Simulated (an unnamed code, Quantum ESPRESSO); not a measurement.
# Thickness dependence of honeycomb AsSb, part 2 of 7

Wanted: polarisability and band edges of honeycomb AsSb, layer by layer.

Quantum ESPRESSO 7.5; plane-wave DFT, PBE, PseudoDojo norm-conserving pseudopotentials; geometry by the unnamed code with PAW datasets.

So far: Starting point; Relaxation with the unnamed code, 1 layer.

## (3) Self-consistent run, 1 layer: no field

The zero-field run is the reference. tefield and dipfield are on already, so that all runs share k-points and boundary.

Level of this step: plane-wave DFT, PBE, PseudoDojo norm-conserving pseudopotentials (Quantum ESPRESSO 7.5).

n1.f0.in reads:

```
&control
  prefix = 'n1.f0'
  outdir = './out'
  pseudo_dir = './pseudo'
  calculation = 'scf'
  tprnfor = .true.
  tefield = .true.
  dipfield = .true.
/
&system
  ibrav = 0
  nat = 2
  ntyp = 2
  ecutwfc = 76
  ecutrho = 304
  occupations = 'smearing'
  smearing = 'fd'
  degauss = 0.004
  edir = 3
  emaxpos = 0.97
  eopreg = 0.04
  eamp = 0.0
  nbnd = 19
/
&electrons
  conv_thr = 1e-09
  mixing_beta = 0.4
  electron_maxstep = 120
  mixing_mode = 'plain'
/
ATOMIC_SPECIES
  Sb  121.7600  Sb.dojo-sr-pbe-0.4.1-standard.upf
  As  74.9216  As.dojo-sr-pbe-0.4.1-standard.upf
CELL_PARAMETERS angstrom
  3.86951629028936 0.00000000000000 -0.00000000000000
  -1.93475814514468 3.35109940774830 0.00000000000000
  -0.00000000000000 -0.00000000000000 18.52000000000000
ATOMIC_POSITIONS crystal
  Sb  0.666666666667 0.333333333333 0.459381604359
  As  0.333333333333 0.666666666667 0.540618395641
K_POINTS automatic
  6 6 1 0 0 0
```

Run with:

```
> OMP_NUM_THREADS=1 mpirun -n 4 pw.x -nk 2 -in n1.f0.in > n1.f0.out
```

The log of the run:

```text
Program PWSCF v.7.5 starts
[citation notice left out]

     Parallel version (MPI & OpenMP), running on       4 processor cores
     Number of MPI processes:                 4
     Threads/MPI process:                     1

     MPI processes distributed on     1 nodes
[...]
Current dimensions of program PWSCF are:
     Max number of different atomic species (ntypx) = 10
     Max number of k-points (npk) =  40000
     Max angular momentum in pseudopotentials (lmaxx) =  4
     Presently no symmetry can be used with electric field

     K-points division:     npool     =       2
     R & G space division:  proc/nbgrp/npool/nimage =       2
     Subspace diagonalization in iterative solution of the eigenvalue problem:
     a serial algorithm will be used

     Parallelization info
     --------------------
     sticks:   dense  smooth     PW     G-vecs:    dense   smooth      PW
     Min         561     561    174                72577    72577   12010
     Max         562     562    175                72584    72584   12013
     Sum        1123    1123    349               145161   145161   24023

     Using Slab Decomposition

     bravais-lattice index     =            0
     lattice parameter (alat)  =       7.3123  a.u.
     unit-cell volume          =    1620.6214 (a.u.)^3
     number of atoms/cell      =            2
     number of atomic types    =            2
     number of electrons       =        30.00
     number of Kohn-Sham states=           19
     kinetic-energy cutoff     =      76.0000  Ry
     charge density cutoff     =     304.0000  Ry
     scf convergence threshold =      1.0E-09
     mixing beta               =       0.4000
     number of iterations used =            8  plain     mixing
     Exchange-correlation= PBE
                           (   1   4   3   4   0   0   0)

     celldm(1)=   7.312326  celldm(2)=   0.000000  celldm(3)=   0.000000
     celldm(4)=   0.000000  celldm(5)=   0.000000  celldm(6)=   0.000000

     crystal axes: (cart. coord. in units of alat)
               a(1) = (   1.000000   0.000000  -0.000000 )
               a(2) = (  -0.500000   0.866025   0.000000 )
               a(3) = (  -0.000000  -0.000000   4.786128 )

     reciprocal axes: (cart. coord. in units 2 pi/alat)
               b(1) = (  1.000000  0.577350  0.000000 )
               b(2) = (  0.000000  1.154701  0.000000 )
               b(3) = (  0.000000  0.000000  0.208937 )

     PseudoPot. # 1 for Sb read from file:
     ./pseudo/Sb.dojo-sr-pbe-0.4.1-standard.upf
     Pseudo is Norm-conserving + core correction, Zval = 15.0
     Generated using ONCVPSP code by D. R. Hamann
     Using radial grid of 1434 points,  6 beta functions with:
                l(1) =   0
                l(2) =   0
                l(3) =   1
                l(4) =   1
                l(5) =   2
                l(6) =   2

     PseudoPot. # 2 for As read from file:
     ./pseudo/As.dojo-sr-pbe-0.4.1-standard.upf
     Pseudo is Norm-conserving + core correction, Zval = 15.0
     Generated using ONCVPSP code by D. R. Hamann
     Using radial grid of 1358 points,  6 beta functions with:
                l(1) =   0
                l(2) =   0
                l(3) =   1
                l(4) =   1
                l(5) =   2
                l(6) =   2

     atomic species   valence    mass     pseudopotential
     Sb               15.00   121.76000     Sb( 1.00)
     As               15.00    74.92160     As( 1.00)

     No symmetry found

   Cartesian axes

     site n.     atom                  positions (alat units)
         1        Sb     tau(   1) = (   0.5000000   0.2886751   2.1986591  )
         2        As     tau(   2) = (  -0.0000000   0.5773503   2.5874688  )

     number of k points=    20  Fermi-Dirac smearing, width (Ry)=  0.0040
                       cart. coord. in units 2pi/alat
        k(    1) = (   0.0000000   0.0000000   0.0000000), wk =   0.0555556
        k(    2) = (   0.0000000   0.1924501   0.0000000), wk =   0.1111111
        k(    3) = (   0.0000000   0.3849002   0.0000000), wk =   0.1111111
        k(    4) = (   0.0000000  -0.5773503   0.0000000), wk =   0.0555556
        k(    5) = (   0.1666667   0.0962250   0.0000000), wk =   0.1111111
        k(    6) = (   0.1666667   0.2886751   0.0000000), wk =   0.1111111
        k(    7) = (   0.1666667   0.4811252   0.0000000), wk =   0.1111111
        k(    8) = (   0.1666667  -0.4811252   0.0000000), wk =   0.1111111
        k(    9) = (   0.1666667  -0.2886751   0.0000000), wk =   0.1111111
        k(   10) = (   0.1666667  -0.0962250   0.0000000), wk =   0.1111111
[...]
k(   20) = (  -0.5000000  -0.8660254   0.0000000), wk =   0.0555556

     Dense  grid:   145161 G-vectors     FFT dimensions: (  45,  45, 200)

     Initial potential from superposition of free atoms

     starting charge      29.9992, renormalised to      30.0000

     negative rho (up, down):  2.381E-05 0.000E+00

     Adding external electric field

     Computed dipole along edir(3) :
        Dipole               -0.0005 Ry au,         -0.0012 Debye
        Dipole field         -0.0000 Ry au,

        Potential amp.        0.0002 Ry
        Total length         33.5978 bohr

     Starting wfcs are   18 randomized atomic wfcs +    1 random wfcs

     Self-consistent Calculation

     iteration #  1     ecut=    76.00 Ry     beta= 0.40
     Davidson diagonalization with overlap
     ethr =  1.00E-02,  avg # of iterations =  5.1

     Threshold (ethr) on eigenvalues was too large:
     Diagonalizing with lowered threshold

     Davidson diagonalization with overlap
     ethr =  1.85E-04,  avg # of iterations =  3.1

     negative rho (up, down):  1.142E-05 0.000E+00

     Adding external electric field

     Computed dipole along edir(3) :
        Dipole               -0.2984 Ry au,         -0.7584 Debye
        Dipole field         -0.0023 Ry au,

        Potential amp.        0.1555 Ry
        Total length         33.5978 bohr

     total energy              =    -394.01759417 Ry
     estimated scf accuracy    <       0.05463806 Ry

     iteration #  2     ecut=    76.00 Ry     beta= 0.40
[...]
negative rho (up, down):  8.806E-06 0.000E+00

[...]
Dipole               -0.0271 Ry au,         -0.0689 Debye
[...]
total energy              =    -394.01263226 Ry
     estimated scf accuracy    <       0.17687015 Ry

     iteration #  3     ecut=    76.00 Ry     beta= 0.40
[...]
negative rho (up, down):  1.094E-06 0.000E+00

[...]
Dipole               -0.0381 Ry au,         -0.0967 Debye
[...]
total energy              =    -394.03255413 Ry
     estimated scf accuracy    <       0.00616745 Ry

     iteration #  4     ecut=    76.00 Ry     beta= 0.40
[...]
negative rho (up, down):  7.205E-08 0.000E+00

[...]
Dipole               -0.0444 Ry au,         -0.1128 Debye
[...]
total energy              =    -394.03303626 Ry
     estimated scf accuracy    <       0.00026267 Ry

     iteration #  5     ecut=    76.00 Ry     beta= 0.40
[...]
Dipole               -0.0450 Ry au,         -0.1145 Debye
[...]
total energy              =    -394.03309209 Ry
     estimated scf accuracy    <       0.00002775 Ry

     iteration #  6     ecut=    76.00 Ry     beta= 0.40
[...]
Dipole               -0.0451 Ry au,         -0.1145 Debye
[...]
total energy              =    -394.03309461 Ry
     estimated scf accuracy    <       0.00000280 Ry

     iteration #  7     ecut=    76.00 Ry     beta= 0.40
[...]
Dipole               -0.0453 Ry au,         -0.1151 Debye
[...]
total energy              =    -394.03309492 Ry
     estimated scf accuracy    <       0.00000012 Ry

     iteration #  8     ecut=    76.00 Ry     beta= 0.40
[...]
Dipole               -0.0452 Ry au,         -0.1150 Debye
[...]
total energy              =    -394.03309496 Ry
     estimated scf accuracy    <       0.00000003 Ry

     iteration #  9     ecut=    76.00 Ry     beta= 0.40
[...]
Dipole               -0.0452 Ry au,         -0.1148 Debye
[...]
total energy              =    -394.03309496 Ry
     estimated scf accuracy    <          4.8E-09 Ry

     iteration # 10     ecut=    76.00 Ry     beta= 0.40
[...]
Dipole               -0.0452 Ry au,         -0.1149 Debye
[...]
total energy              =    -394.03309497 Ry
     estimated scf accuracy    <          1.0E-09 Ry

     iteration # 11     ecut=    76.00 Ry     beta= 0.40
[...]
Dipole               -0.0452 Ry au,         -0.1149 Debye
[...]
End of self-consistent calculation

          k = 0.0000 0.0000 0.0000 ( 18175 PWs)   bands (ev):

   -36.9436 -36.9436 -36.9094 -36.9094 -36.8962 -30.3994 -30.3994 -30.3319
   -30.3319 -30.3162 -14.2263  -8.5824  -2.4254  -1.9439  -1.9439  -0.2207
     1.3704   1.3704   2.6470

          k = 0.0000 0.1925 0.0000 ( 18113 PWs)   bands (ev):

   -36.9435 -36.9430 -36.9094 -36.9093 -36.8958 -30.4000 -30.3952 -30.3342
   -30.3324 -30.3139 -13.9102  -8.5929  -3.8472  -2.5081  -2.3150   0.1659
     1.6825   1.8682   3.0548

          k = 0.0000 0.3849 0.0000 ( 18122 PWs)   bands (ev):

   -36.9433 -36.9421 -36.9096 -36.9094 -36.8953 -30.4016 -30.3871 -30.3389
   -30.3335 -30.3092 -13.0359  -9.1802  -5.1270  -3.2785  -2.6438  -0.4320
     1.5800   2.1788   3.8938

          k = 0.0000-0.5774 0.0000 ( 18132 PWs)   bands (ev):

   -36.9433 -36.9416 -36.9097 -36.9094 -36.8950 -30.4025 -30.3829 -30.3412
   -30.3340 -30.3068 -12.2516 -10.0679  -5.0273  -3.5780  -3.3357  -0.1440
     0.9988   2.1581   3.8076

          k = 0.1667 0.0962 0.0000 ( 18113 PWs)   bands (ev):

   -36.9435 -36.9430 -36.9094 -36.9093 -36.8958 -30.4000 -30.3952 -30.3342
   -30.3324 -30.3139 -13.9102  -8.5929  -3.8472  -2.5081  -2.3150   0.1659
     1.6825   1.8682   3.0548

          k = 0.1667 0.2887 0.0000 ( 18088 PWs)   bands (ev):

   -36.9432 -36.9424 -36.9095 -36.9094 -36.8953 -30.3998 -30.3904 -30.3373
   -30.3336 -30.3104 -13.3076  -8.8876  -4.7357  -3.8851  -2.3239   0.5655
     1.2585   2.2590   3.6811

[...]
the Fermi energy is    -1.2179 ev

!    total energy              =    -394.03309497 Ry
     estimated scf accuracy    <          6.2E-11 Ry
     smearing contrib. (-TS)   =      -0.00000002 Ry
     internal energy E=F+TS    =    -394.03309494 Ry

     The total energy is F=E-TS. E is the sum of the following terms:
     one-electron contribution =   -1175.10245572 Ry
     hartree contribution      =     590.22446878 Ry
     xc contribution           =     -92.91226494 Ry
     ewald contribution        =     283.75714108 Ry
     electric field correction =       0.00001585 Ry

     convergence has been achieved in  11 iterations

     Forces acting on atoms (cartesian axes, Ry/au):

     atom    1 type  1   force =     0.00000006   -0.00000017   -0.00150019
     atom    2 type  2   force =    -0.00000006    0.00000017    0.00150019

     Total force =     0.002122     Total SCF correction =     0.000037

[...]
=------------------------------------------------------------------------------=
   JOB DONE.
=------------------------------------------------------------------------------=
[key lines of the parts left out:]
Dipole field         -0.0004 Ry au,
```

This step gave:

```
free energy                          : -5361.0934 eV
Fermi energy                         : -1.218 eV
dipole along the normal              : -0.02392 e·Å
valence top, on the run's zero       : -1.944 eV
conduction bottom, on the run's zero : -0.4320 eV
gap by band count                    : 1.512 eV
```

The run needed 11 iterations to bring the estimated error under 1e-09 Ry; the largest force on any atom, held or free, is 0.04 eV/Å.

## (4) Potential by pp.x, 1 layer

plot_num = 11 writes the bare and Hartree potential. It leaves out exchange and correlation, which fade slowly, so it flattens close to the surface.

n1.f0.pot.in reads:

```
&inputpp
  prefix = 'n1.f0'
  outdir = './out'
  filplot = 'n1.f0.pot.dat'
  plot_num = 11
/
```

Run with:

```
> OMP_NUM_THREADS=1 mpirun -n 4 pp.x -in n1.f0.pot.in > n1.f0.pot.out
```

The log of the run:

```text
[banner, memory and clock lines left out]
Program POST-PROC v.7.5 starts

          URL

     ./out/n1.f0.save/

     IMPORTANT: XC functional enforced from input :
     Exchange-correlation= PBE
                           (   1   4   3   4   0   0   0)
     Any further DFT definition will be discarded
     Please, verify this is what you really want

     Adding external electric field

     Computed dipole along edir(3) :
        Dipole               -0.0452 Ry au,         -0.1149 Debye
        Dipole field         -0.0004 Ry au,

        Potential amp.        0.0236 Ry
        Total length         33.5978 bohr

     Calling punch_plot, plot_num =  11

     Adding external electric field

     Computed dipole along edir(3) :
        Dipole               -0.0452 Ry au,         -0.1149 Debye
        Dipole field         -0.0004 Ry au,

        Potential amp.        0.0236 Ry
        Total length         33.5978 bohr

     Writing data to file  n1.f0.pot.dat
     Message from routine chdens:
     namelist plot not found or invalid, exiting
```

Numbers from this step:

* slope of the potential above: 5.92e-5 eV/Å
* upper vacuum line continued to the top atoms, over the valence top: 5.343 eV
* slope of the potential below: -1.09e-4 eV/Å
* lower vacuum line continued to the bottom atoms, over the valence top: 5.009 eV
* vacuum level at the upper face over the valence top of the mesh: 5.343 eV
* vacuum level at the lower face over the valence top of the mesh: 5.009 eV

Electrostatic potential energy of an electron, with the sawtooth; zero at the highest filled level of the SCF mesh. The potential energy, planar mean by z:

```tsv
z (Å)	potential energy, planar mean (eV)
0.0	5.09
0.5	5.01
1.0	5.01
1.5	5.01
2.0	5.01
2.5	5.01
3.0	5.01
3.5	5.01
4.0	5.01
4.5	5.01
5.0	5.00
5.5	4.99
6.0	4.93
6.5	4.74
7.0	4.03
7.5	1.53
8.0	-6.55
8.5	-15.1
9.0	-8.56
9.5	-5.61
10.0	-7.58
10.5	-2.70
11.0	2.98
11.5	4.74
12.0	5.19
12.5	5.30
13.0	5.33
13.5	5.34
14.0	5.34
14.5	5.34
15.0	5.34
15.5	5.34
16.0	5.34
16.5	5.34
17.0	5.34
17.5	5.34
18.0	5.33
```

## (5) SCF with pw.x, 1 layer: field 0.1 V/Å

eamp is the field in Hartree atomic units (1 a.u. = 51.42 V/Å). With dipfield on, it is the field in the vacuum beside an isolated sheet. The run starts from the density of the one before.

n1.f1.in, as its differences from the input of step 3:

```diff
@@ -1,3 +1,3 @@
 &control
-  prefix = 'n1.f0'
+  prefix = 'n1.f1'
   outdir = './out'
@@ -21,3 +21,3 @@
   eopreg = 0.04
-  eamp = 0.0
+  eamp = 0.00194469
   nbnd = 19
@@ -29,2 +29,3 @@
   mixing_mode = 'plain'
+  startingpot = 'file'
 /
```

Run with:

```
> cp -r out/n1.f0.save out/n1.f1.save
> OMP_NUM_THREADS=1 mpirun -n 4 pw.x -nk 2 -in n1.f1.in > n1.f1.out
```

The log of the run:

```text
[banner, memory and clock lines left out]
Program PWSCF v.7.5 starts
[...]
number of electrons       =        30.00
     number of Kohn-Sham states=           19
     kinetic-energy cutoff     =      76.0000  Ry
     charge density cutoff     =     304.0000  Ry
[...]
number of k points=    20  Fermi-Dirac smearing, width (Ry)=  0.0040
[...]
Dense  grid:   145161 G-vectors     FFT dimensions: (  45,  45, 200)
     The initial density is read from file :
[...]
Starting wfcs are   18 randomized atomic wfcs +    1 random wfcs
[...]
estimated scf accuracy    <       0.00598900 Ry
[...]
estimated scf accuracy    <       0.03436019 Ry
[...]
estimated scf accuracy    <       0.00001305 Ry
[...]
estimated scf accuracy    <       0.00000271 Ry
[...]
estimated scf accuracy    <       0.00000022 Ry
[...]
estimated scf accuracy    <       0.00000004 Ry
[...]
estimated scf accuracy    <          3.3E-09 Ry
[...]
Computed dipole along edir(3) :
        Dipole                0.0124 Ry au,          0.0315 Debye
        Dipole field          0.0001 Ry au,
        E field amplitude [Ha a.u.]:  1.9447E-03
        Potential amp.        0.1242 Ry
        Total length         33.5978 bohr
[...]
the Fermi energy is    -1.2131 ev
!    total energy              =    -394.03303136 Ry
     estimated scf accuracy    <          9.8E-10 Ry
     smearing contrib. (-TS)   =      -0.00000002 Ry
     internal energy E=F+TS    =    -394.03303133 Ry
[...]
one-electron contribution =   -1175.07890084 Ry
     hartree contribution      =     590.20061701 Ry
     xc contribution           =     -92.91184163 Ry
     ewald contribution        =     283.75714108 Ry
     electric field correction =      -0.00004695 Ry
     convergence has been achieved in   8 iterations
[...]
Total force =     0.001991     Total SCF correction =     0.000309
[...]
```

Numbers from this step:

```
free energy                          : -5361.0925 eV
Fermi energy                         : -1.213 eV
dipole along the normal              : 0.006558 e·Å
valence top, on the run's zero       : -1.939 eV
conduction bottom, on the run's zero : -0.4271 eV
```

## (6) Electrostatic potential, 1 layer

n1.f1.pot.in reads:

```
&inputpp
  prefix = 'n1.f1'
  outdir = './out'
  filplot = 'n1.f1.pot.dat'
  plot_num = 11
/
```

Run with:

```
> OMP_NUM_THREADS=1 mpirun -n 4 pp.x -in n1.f1.pot.in > n1.f1.pot.out
```

Numbers from this step:

| Property | Result |
| --- | --- |
| slope of the potential above | 0.1000 eV/Å |
| upper vacuum line continued to the top atoms, over the valence top | 5.218 eV |
| slope of the potential below | 0.09986 eV/Å |
| lower vacuum line continued to the bottom atoms, over the valence top | 5.159 eV |

The slope in the vacuum is 0.100 eV/Å for an applied 0.10 V/Å, as it should be.

(Continued in part 3 of 7.)

[Logs are printed without paths, hosts, clocks, repeated set-up lines and the standing remarks that a program may print on its own settings, such as how far it seeks lower states.]

[Hosts, paths, dates, database ids (printed as entryN), source tags and the programs' standing remarks are cut or masked in the printed files.]

[Maps of the electrostatic potential energy from the unnamed code leave out the sawtooth potential of an applied field or a dipole correction, so their vacuum need not be flat; planar profiles and work functions include it.]
